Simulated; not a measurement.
# CsRbY2O4: complex band structure

Wanted: the relaxed cell of CsRbY2O4, its band edges and its decay constants. It is built by putting Rb for part of the Cs in the CsYO2 structure of space group P6_3/mmc, with the volume rescaled by atomic radii. The parent structure comes from the Materials Project.

Program: an electronic-structure code. Level of theory: PBE DFT, plane waves, PAW files, in the first sound run; inputs show where later runs differ. Results are calculated unless marked as measured.

The structure was built from a prototype and need not be the compound's stable phase.

## 1. The structure

It takes space group P-6m2 (No. 187, hexagonal). The conventional cell has a = 3.482 Å, b = 3.482 Å, c = 13.466 Å, α = 90.00°, β = 90.00°, γ = 120.00°. Nearest to Cs lie 6 O at 3.02 Å. Nearest to Rb lie 6 O at 3.02 Å. Nearest to Y lie 6 O at 2.30 Å. Nearest to O lie 3 Y at 2.30 Å and 3 Rb at 3.02 Å. Nearest to O lie 3 Y at 2.30 Å and 3 Cs at 3.02 Å. It derives from CsYO2. Rb for part of the Cs in the CsYO2 structure of space group P6_3/mmc. Farther neighbours and most contacts between anions are not listed.

## 2. Cell and atoms at rest

The substituted atoms don't fit the parent's cell, so cell and atoms relax together. A small smearing keeps the run stable in case the gap closes on the way.

input.yaml

```yaml
crystal:
  lattice:
    - [3.4821780794, 0.0, 0.0]
    - [-1.7410890397, 3.0156546773, 0.0]
    - [0.0, 0.0, 13.4658981566]
  atoms:
    - { symbol: Cs, position: [0.3333333333, 0.6666666667, 0.25] }
    - { symbol: Rb, position: [0.6666666667, 0.3333333333, 0.75] }
    - { symbol: "Y", position: [0.0, 0.0, 0.0] }
    - { symbol: "Y", position: [0.0, 0.0, 0.5] }
    - { symbol: O, position: [0.3333333333, 0.6666666667, 0.91760137] }
    - { symbol: O, position: [0.3333333333, 0.6666666667, 0.58239863] }
    - { symbol: O, position: [0.6666666667, 0.3333333333, 0.08239863] }
    - { symbol: O, position: [0.6666666667, 0.3333333333, 0.41760137] }
kpoints:
  mp_grid: { grid: [8, 8, 2] }
scf:
  occupations: { method: gaussian, width: 0.03 }
hamiltonian:
  xc: pbe
output:
  forces: true
  stress: true
relax:
  f_tol: 0.02
  max_steps: 60
  cell: {}
```

The run is started by

```
> dft run input.yaml --threads 2 --pin off --max-ram 4096MiB --backend cpu --events-out ev --progress --plain --runs-dir out
```

Numbers of over 12 decimals in the logs are rounded to 6 here.

The log of the run:

```text
Engine: dft, x86_64-unknown-linux-gnu
Pseudopotentials: kind: paw
Pseudopotential: Cs, paw, valence charge 9, recommended cutoff 420 eV (normal), Cs.paw
Pseudopotential: Rb, paw, valence charge 9, recommended cutoff 420 eV (normal), Rb.paw
Pseudopotential: Y, paw, valence charge 11, recommended cutoff 420 eV (normal), Y.paw
Pseudopotential: O, paw, valence charge 6, recommended cutoff 420 eV (normal), O.paw
Functional definition: PBE
  parameter kappa = 0.804
  parameter beta = 0.066725
  exchange = pbe_x(kappa = kappa, mu = beta*pi^2/3)
  correlation = pbe_c(beta = beta)
Crystal: 8 atoms, lattice volume = 141.406 Å³
Basis set: ecut = 420 eV, 2775 PW (Γ), exchange–correlation on 48×48×192 points (8 copies of the dense FFT grid, shifted against one another)
Bands: 40, of which v1, the nominal top of the filled ones, is band 32 counted from 1 (31 counted from 0)
Symmetry: 12 space group operations
Space group: P-6m2 (ITA 187), of the structure as read, at distance tolerance 5.2e-5 Å
k-points: 20 of 128 (time reversal used)
Non-local potential: Cs, projectors of the file, l = 0: 3, l = 1: 2, l = 2: 2, l = 3: 2
Non-local potential: Rb, projectors of the file, l = 0: 3, l = 1: 2, l = 2: 2
Non-local potential: Y, projectors of the file, l = 0: 3, l = 1: 2, l = 2: 2, l = 3: 1
Non-local potential: O, projectors of the file, l = 0: 2, l = 1: 2, l = 2: 1
PAW form: soft (Blöchl's): semilocal exchange-correlation on the pseudo side does not see the compensation charge
PAW one-centre angular grid: Cs, 194 points (default); XC on 64 Gauss nodes
PAW one-centre angular grid: Rb, 110 points (default); XC on 64 Gauss nodes
PAW one-centre angular grid: Y, 590 points (default); XC on 64 Gauss nodes
PAW one-centre angular grid: O, 110 points (default); XC on 64 Gauss nodes
Initial density: superposition of atomic densities (neutral atoms: chi_scale 0, normalization atom), corrected by the library's trained network
Initial wavefunctions: pseudopotential atomic-orbital guess
Functional: x = pbe(κ = 0.804, μ = 0.219515), c = pbe(β = 0.066725)
SCF iter   1: F=—  HF=-18916.421262 eV  |F-HF|=—  |Δ(HF+E_count)|=         —  Δρ=1.37e-3  dr2=9.48e-3  ethr=1.77e-3  ⟨swp⟩=9.9  Hψ=4158  notcnv=0  defer=6
preconditioner: auto → Resta (q_TF=auto, 2.391 Å⁻¹)  ε∞=3.5  [insulator: Δε(μ)=3.145 eV  Ē_g=14.944 eV  σ=0.030 eV  W_gap=1.00  n_scr=40 (ndim 8)  ℏωp=23.8 eV  f_vac=0.005  D(μ)=0.00/eV (n_scr^D=0)  ε∞_Penn≈3.5]
SCF iter   2: F=—  HF=-18916.421081 eV  |F-HF|=—  |Δ(HF+E_count)|=   1.80e-4  Δρ=7.96e-4  dr2=2.08e-3  ethr=1.48e-5  ⟨swp⟩=2.0  Hψ=1502  notcnv=0  defer=40
SCF iter   3: F=—  HF=-18916.421154 eV  |F-HF|=—  |Δ(HF+E_count)|=   7.31e-5  Δρ=8.06e-4  dr2=8.63e-4  ethr=3.26e-6  ⟨swp⟩=2.0  Hψ=1281  notcnv=0  defer=40
SCF iter   4: F=—  HF=-18916.421019 eV  |F-HF|=—  |Δ(HF+E_count)|=   1.35e-4  Δρ=1.46e-4  dr2=3.94e-5  ethr=1.35e-6  ⟨swp⟩=2.0  Hψ=1110  notcnv=0  defer=40
SCF iter   5: F=—  HF=-18916.421010 eV  |F-HF|=—  |Δ(HF+E_count)|=   9.26e-6  Δρ=6.68e-5  dr2=7.63e-6  ethr=6.16e-8  ⟨swp⟩=2.0  Hψ=1286  notcnv=0  defer=46
SCF iter   6: F=—  HF=-18916.421016 eV  |F-HF|=—  |Δ(HF+E_count)|=   6.65e-6  Δρ=6.67e-5  dr2=5.59e-6  ethr=1.19e-8  ⟨swp⟩=2.0  Hψ=1294  notcnv=0  defer=46
SCF iter   7: F=—  HF=-18916.421016 eV  |F-HF|=—  |Δ(HF+E_count)|=   9.06e-7  Δρ=1.06e-5  dr2=1.15e-7  ethr=8.74e-9  ⟨swp⟩=2.1  Hψ=1187  notcnv=0  defer=46
SCF iter   8: F=-18916.421016 eV  HF=-18916.421016 eV  |F-HF|=7.92e-9  |Δ(HF+E_count)|=   2.05e-7  Δρ=2.15e-6  dr2=5.48e-9  ethr=1.56e-10  ⟨swp⟩=4.0  Hψ=2754  notcnv=0
SCF 1 converged in 8 iterations: F = -18916.421016 eV  dr2 = 5.48e-9
  greatest PAW one-centre occupation: 0.993 electrons in one spin orbital (limit 2), on the Y atom at site 3 (counted from 0), in its partial waves of l = 0
relax step   1: F+E_penalty+E_count = -18916.42101577 eV  Δ(F+E_penalty+E_count) = +0.000e0 eV  max|allowed force component| = 7.269e-1 eV/Å  Δτ_max = 0.0000 Å  P = +3.655 GPa  Ω = 141.406 Å³  (8 SCF iters, dr2 threshold 1.00e-7 eV, accepted)
Crystal: 8 atoms, lattice volume = 145.683 Å³
Basis set: ecut = 420 eV, 2823 PW (Γ), exchange–correlation on 48×48×192 points (8 copies of the dense FFT grid, shifted against one another)
Initial density: handed on by an earlier stage of this run
Initial wavefunctions: those handed on with the density
iter 1 solved again at ethr=2.98e-4 eV; its pass at ethr=3.10e-3 eV (dr2=1.91e-1 eV) is discarded
SCF iter   1: F=—  HF=-18916.524096 eV  |F-HF|=—  |Δ(HF+E_count)|=         —  Δρ=1.59e-2  dr2=1.90e-1  ethr=2.98e-4  ⟨swp⟩=1.6  Hψ=4103  notcnv=0
preconditioner: auto → Resta (q_TF=auto, 2.379 Å⁻¹)  ε∞=3.5  [insulator: Δε(μ)=3.019 eV  Ē_g=14.811 eV  σ=0.030 eV  W_gap=1.00  n_scr=40 (ndim 8)  ℏωp=23.4 eV  f_vac=0.006  D(μ)=0.00/eV (n_scr^D=0)  ε∞_Penn≈3.5]
SCF iter   2: F=—  HF=-18916.504621 eV  |F-HF|=—  |Δ(HF+E_count)|=   1.95e-2  Δρ=7.23e-3  dr2=3.79e-2  ethr=2.97e-4  ⟨swp⟩=2.4  Hψ=1260  notcnv=0
SCF iter   3: F=—  HF=-18916.507870 eV  |F-HF|=—  |Δ(HF+E_count)|=   3.25e-3  Δρ=3.84e-3  dr2=1.33e-2  ethr=5.92e-5  ⟨swp⟩=2.1  Hψ=1400  notcnv=0
SCF iter   4: F=—  HF=-18916.508685 eV  |F-HF|=—  |Δ(HF+E_count)|=   8.16e-4  Δρ=7.76e-4  dr2=5.78e-4  ethr=2.07e-5  ⟨swp⟩=2.2  Hψ=1372  notcnv=0
SCF iter   5: F=—  HF=-18916.509219 eV  |F-HF|=—  |Δ(HF+E_count)|=   5.33e-4  Δρ=5.52e-4  dr2=4.04e-4  ethr=9.02e-7  ⟨swp⟩=2.0  Hψ=1252  notcnv=0
SCF iter   6: F=—  HF=-18916.509166 eV  |F-HF|=—  |Δ(HF+E_count)|=   5.24e-5  Δρ=1.08e-4  dr2=1.05e-5  ethr=6.32e-7  ⟨swp⟩=2.0  Hψ=1222  notcnv=0
SCF iter   7: F=-18916.509180 eV  HF=-18916.509179 eV  |F-HF|=5.31e-7  |Δ(HF+E_count)|=   1.31e-5  Δρ=1.71e-5  dr2=4.60e-7  ethr=1.25e-9  ⟨swp⟩=3.0  Hψ=3492  notcnv=0
SCF 2 converged in 7 iterations: F = -18916.509180 eV  dr2 = 4.60e-7
relax step   2: F+E_penalty+E_count = -18916.50917980 eV  Δ(F+E_penalty+E_count) = -8.816e-2 eV  max|allowed force component| = 3.085e-1 eV/Å  Δτ_max = 0.1997 Å  P = -1.052 GPa  Ω = 145.683 Å³  energy of the carried Pulay correction = -8.542e-3 eV  (7 SCF iters, dr2 threshold 8.00e-7 eV, accepted)
Crystal: 8 atoms, lattice volume = 144.808 Å³
Basis set: ecut = 420 eV, 2787 PW (Γ), exchange–correlation on 48×48×192 points (8 copies of the dense FFT grid, shifted against one another)
iter 1 solved again at ethr=5.27e-5 eV; its pass at ethr=3.10e-3 eV (dr2=3.37e-2 eV) is discarded
SCF iter   1: F=—  HF=-18916.550952 eV  |F-HF|=—  |Δ(HF+E_count)|=         —  Δρ=6.75e-3  dr2=3.30e-2  ethr=5.27e-5  ⟨swp⟩=1.9  Hψ=3519  notcnv=0
preconditioner: auto → Resta (q_TF=auto, 2.381 Å⁻¹)  ε∞=3.5  [insulator: Δε(μ)=3.148 eV  Ē_g=14.868 eV  σ=0.030 eV  W_gap=1.00  n_scr=40 (ndim 8)  ℏωp=23.5 eV  f_vac=0.007  D(μ)=0.00/eV (n_scr^D=0)  ε∞_Penn≈3.5]
SCF iter   2: F=—  HF=-18916.547054 eV  |F-HF|=—  |Δ(HF+E_count)|=   3.90e-3  Δρ=3.14e-3  dr2=6.50e-3  ethr=5.15e-5  ⟨swp⟩=2.6  Hψ=1372  notcnv=0
SCF iter   3: F=—  HF=-18916.547678 eV  |F-HF|=—  |Δ(HF+E_count)|=   6.24e-4  Δρ=1.69e-3  dr2=3.01e-3  ethr=1.02e-5  ⟨swp⟩=2.0  Hψ=1355  notcnv=0
SCF iter   4: F=—  HF=-18916.547530 eV  |F-HF|=—  |Δ(HF+E_count)|=   1.48e-4  Δρ=3.38e-4  dr2=1.08e-4  ethr=4.71e-6  ⟨swp⟩=2.0  Hψ=1194  notcnv=0
SCF iter   5: F=—  HF=-18916.547670 eV  |F-HF|=—  |Δ(HF+E_count)|=   1.40e-4  Δρ=4.79e-5  dr2=2.95e-6  ethr=1.69e-7  ⟨swp⟩=2.0  Hψ=1264  notcnv=0
SCF iter   6: F=—  HF=-18916.547674 eV  |F-HF|=—  |Δ(HF+E_count)|=   3.53e-6  Δρ=3.85e-5  dr2=1.84e-6  ethr=1.25e-9  ⟨swp⟩=4.8  Hψ=2843  notcnv=0
SCF iter   7: F=-18916.547673 eV  HF=-18916.547673 eV  |F-HF|=4.74e-8  |Δ(HF+E_count)|=   2.17e-7  Δρ=1.21e-5  dr2=1.91e-7  ethr=1.25e-9  ⟨swp⟩=2.8  Hψ=2813  notcnv=0
SCF 3 converged in 7 iterations: F = -18916.547673 eV  dr2 = 1.91e-7
relax step   3: F+E_penalty+E_count = -18916.54767338 eV  Δ(F+E_penalty+E_count) = -3.849e-2 eV  max|allowed force component| = 3.063e-2 eV/Å  Δτ_max = 0.0784 Å  P = -0.104 GPa  Ω = 144.808 Å³  energy of the carried Pulay correction = -6.814e-3 eV  (7 SCF iters, dr2 threshold 8.00e-7 eV, accepted)
[...]
relax step   4: F+E_penalty+E_count = -18916.54833394 eV  Δ(F+E_penalty+E_count) = -6.606e-4 eV  max|allowed force component| = 1.001e-2 eV/Å  Δτ_max = 0.0019 Å  P = -0.053 GPa  Ω = 144.728 Å³  energy of the carried Pulay correction = -6.657e-3 eV  (5 SCF iters, dr2 threshold 1.55e-7 eV, accepted)
[...]
relax step   5: F+E_penalty+E_count = -18916.54850531 eV  Δ(F+E_penalty+E_count) = -1.714e-4 eV  max|allowed force component| = 2.850e-3 eV/Å  Δτ_max = 0.0011 Å  P = +0.002 GPa  Ω = 144.651 Å³  energy of the carried Pulay correction = -6.505e-3 eV  (6 SCF iters, dr2 threshold 8.98e-9 eV, accepted)
[...]
relax step   6: F+E_penalty+E_count = -18916.55622467 eV  Δ(F+E_penalty+E_count) = -7.719e-3 eV  max|allowed force component| = 2.843e-3 eV/Å  Δτ_max = 0.0000 Å  P = +0.096 GPa  Ω = 144.651 Å³  stress off target by 1.19e-1 GPa  SCF on the basis re-selected at this cell (its energy is not comparable with the rows above)  (7 SCF iters)
[...]
relax step   7: F+E_penalty+E_count = -18916.55599421 eV  Δ(F+E_penalty+E_count) = +2.305e-4 eV  max|allowed force component| = 2.362e-3 eV/Å  Δτ_max = 0.0004 Å  P = +0.009 GPa  Ω = 144.794 Å³  energy of the carried Pulay correction = -2.838e-4 eV  (4 SCF iters, dr2 threshold 3.52e-8 eV, accepted)
iter 1 solved again at ethr=1.86e-6 eV; its pass at ethr=3.10e-3 eV (dr2=1.19e-3 eV) is discarded
SCF iter   1: F=—  HF=-18916.556345 eV  |F-HF|=—  |Δ(HF+E_count)|=         —  Δρ=9.61e-6  dr2=5.44e-8  ethr=1.86e-6  ⟨swp⟩=3.0  Hψ=6028  notcnv=0
eigensolver tolerance schedule: the retry pair's looser diagonalisation over-reported the residual by 21835.43 of it (diagonalisation noise at an unbounded share of the residual, at the tolerance the schedule requests for it); recorded, not acted on — ethr = c·dr2/N_el stays at c = 1.0e-1
preconditioner: auto → Resta (q_TF=auto, 2.381 Å⁻¹)  ε∞=3.5  [insulator: Δε(μ)=3.147 eV  Ē_g=14.870 eV  σ=0.030 eV  W_gap=1.00  n_scr=40 (ndim 8)  ℏωp=23.5 eV  f_vac=0.006  D(μ)=0.00/eV (n_scr^D=0)  ε∞_Penn≈3.5]
SCF iter   2: F=—  HF=-18916.556361 eV  |F-HF|=—  |Δ(HF+E_count)|=   1.66e-5  Δρ=5.24e-6  dr2=2.08e-8  ethr=8.50e-11  ⟨swp⟩=4.0  Hψ=2357  notcnv=0
SCF iter   3: F=—  HF=-18916.556361 eV  |F-HF|=—  |Δ(HF+E_count)|=   1.34e-8  Δρ=2.29e-6  dr2=4.84e-9  ethr=3.25e-11  ⟨swp⟩=2.0  Hψ=1040  notcnv=0
SCF iter   4: F=—  HF=-18916.556361 eV  |F-HF|=—  |Δ(HF+E_count)|=   3.01e-9  Δρ=1.04e-6  dr2=1.40e-9  ethr=7.56e-12  ⟨swp⟩=2.0  Hψ=1243  notcnv=0
SCF iter   5: F=—  HF=-18916.556361 eV  |F-HF|=—  |Δ(HF+E_count)|=  9.09e-11  Δρ=3.59e-7  dr2=9.37e-11  ethr=2.19e-12  ⟨swp⟩=2.0  Hψ=1234  notcnv=0
SCF iter   6: F=-18916.556361 eV  HF=-18916.556361 eV  |F-HF|=3.64e-12  |Δ(HF+E_count)|=  9.82e-11  Δρ=4.04e-8  dr2=1.82e-12  ethr=1.00e-12  ⟨swp⟩=4.0  Hψ=2713  notcnv=0
SCF 8 converged in 6 iterations: F = -18916.556361 eV  dr2 = 1.82e-12
relax step   8: F+E_penalty+E_count = -18916.55636148 eV  Δ(F+E_penalty+E_count) = -3.673e-4 eV  max|allowed force component| = 2.361e-3 eV/Å  Δτ_max = 0.0000 Å  P = +0.011 GPa  Ω = 144.794 Å³  stress off target by 1.10e-2 GPa  SCF on the basis re-selected at this cell (its energy is not comparable with the rows above)  (6 SCF iters)
basis re-selected at this cell: Δ(F+E_penalty+E_count) = -3.673e-4 eV, ΔP = +0.002 GPa vs the last step (what re-selecting the basis moved, of the pressure what is left beyond the Pulay correction that the steps carried, after the strain that the cell walked since its last selection, with what the two solves' SCF thresholds leave and, on support functions, any second-order correction that the steps lacked; it is no m [...]
SCF converged after 6 iterations
Free energy (F): -18916.556361 eV
Harris-Foulkes:  -18916.556361 eV  (|F-HF|=3.64e-12)
Internal energy: -18916.556361 eV  (E = F + TS)
E sigma→0 (E₀):  -18916.556361 eV
Fermi energy:    9.421430 eV
--- Per-component energies (eV) ---
  E_band       = -236.281386
  E_kinetic    = 1651.345457
  E_local      = -3511.838552  (includes V_loc(G=0)·N_el)
  E_nonlocal   = 493.466431
  E_hartree    = 1242.275152
  E_xc         = -954.801432
  E_vxc        = -1048.782235  (∫ρ·V_xc dr)
  E_paw        = -13966.168093  (= ΣΔE_a)
  E_vpaw       = -305.032462  (= ΣTr[D̂ρ^β])
  E_aug_tail   = 0.009683  (compensation charges beyond the density's cutoff)
  E_ewald      = -3870.845007
  E_smearing   = -0.000000  (= −TS)
  E_closure    = -0.000000  (closes the sum)
  Σ components = -18916.556361   (vs F -18916.556361, Δ=0.00e0)
--- Forces (eV/Å), atoms counted from 1 ---
  atom   1  Cs     0.00000000    -0.00000000     0.00000000
  atom   2  Rb     0.00000000     0.00000000    -0.00000000
  atom   3  Y      0.00000000     0.00000000    -0.00236051
  atom   4  Y      0.00000000     0.00000000     0.00236051
  atom   5  O     -0.00000000    -0.00000000     0.00176268
  atom   6  O     -0.00000000    -0.00000000    -0.00176268
  atom   7  O     -0.00000000     0.00000000     0.00111988
  atom   8  O     -0.00000000     0.00000000    -0.00111988
  max |Σ_I F_I| component: 5.38e-17 eV/Å
--- Stress (GPa, compression-positive) ---
        0.010979      -0.000000      -0.000000
        0.000000       0.010979      -0.000000
       -0.000000      -0.000000       0.009552
  P = ⅓ Tr σ = 0.0105 GPa (0.105 kbar)
--- Relaxed structure (6 steps of the walk, 6 accepted, 2 SCFs on fresh bases) ---
  F+E_penalty+E_count = -18916.55636148 eV   max|allowed force component| = 2.361e-3 eV/Å   (the final SCF, on the basis selected at the relaxed cell)
  cell:  # Å, volume = 144.7944 Å³
    - [3.530210, 0.0, 0.0]
    - [-1.765105, 3.057252, 0.0]
    - [0.0, 0.0, 13.415904]
  atoms:
    - { symbol: Cs, position: [0.333333, 0.666667, 0.25] }
    - { symbol: Rb, position: [0.666667, 0.333333, 0.750000] }
    - { symbol: Y, position: [0, 0, -0.00652294] }
    - { symbol: Y, position: [0, 0, 0.506523] }
    - { symbol: O, position: [0.333333, 0.666667, 0.908494] }
    - { symbol: O, position: [0.333333, 0.666667, 0.591506] }
    - { symbol: O, position: [0.666667, 0.333333, 0.078110] }
    - { symbol: O, position: [0.666667, 0.333333, 0.421890] }
```

Run time: 46 s. Hardware: 2 threads of AMD EPYC 7R13 (Zen 3), shared host; peak memory 0.5 GiB.

Step by step:

```
step  energy less that of the first step (eV)  largest force component (eV/Å)  pressure (GPa)  volume (Å³)
   1                                   0.0000                          0.7269            3.65       141.41
   2                                  -0.0882                          0.3085           -1.05       145.68
   3                                  -0.1267                          0.0306           -0.10       144.81
   4                                  -0.1273                          0.0100           -0.05       144.73
   5                                  -0.1275                          0.0029            0.00       144.65
  6*                                  -0.1352                          0.0028            0.10       144.65
   7                                  -0.1350                          0.0024            0.01       144.79
  8*                                  -0.1353                          0.0024            0.01       144.79
```

Relaxation steps marked * repeat the geometry before them on a plane-wave basis chosen anew for their cell, so energy and pressure can jump there.

Forces are held to the 12 operations that the run works with; a distortion that breaks them can't arise in this run.

```
conventional cell, symmetrised  before   after  change
                         a (Å)   3.482   3.530  +1.4 %
                         b (Å)   3.482   3.530  +1.4 %
                         c (Å)  13.466  13.416  -0.4 %
              volume (Å³/atom)   17.68   18.10  +2.4 %
```

The atoms that moved most (Å, as changes of fractional coordinates times the final cell):

```
atom     dx     dy      dz  length
  O6  0.000  0.000   0.122   0.122
  O5  0.000  0.000  -0.122   0.122
  Y3  0.000  0.000  -0.088   0.088
  Y4  0.000  0.000   0.088   0.088
  O8  0.000  0.000   0.058   0.058
  O7  0.000  0.000  -0.058   0.058
```

This step gave:

- free energy: -18916.5564 eV
- Fermi energy: 9.421 eV
- pressure: 0.01050 GPa

The largest force component on a free atom ends at 0.0024 eV/Å.

[end of part 1 of 3]

[Logs are printed without paths, hosts, clocks, repeated set-up lines and the standing remarks that a program may print on its own settings, such as how far it seeks lower states.]

[Hosts, paths, dates, database ids (printed as entryN), source tags and the programs' standing remarks are cut or masked in the printed files.]
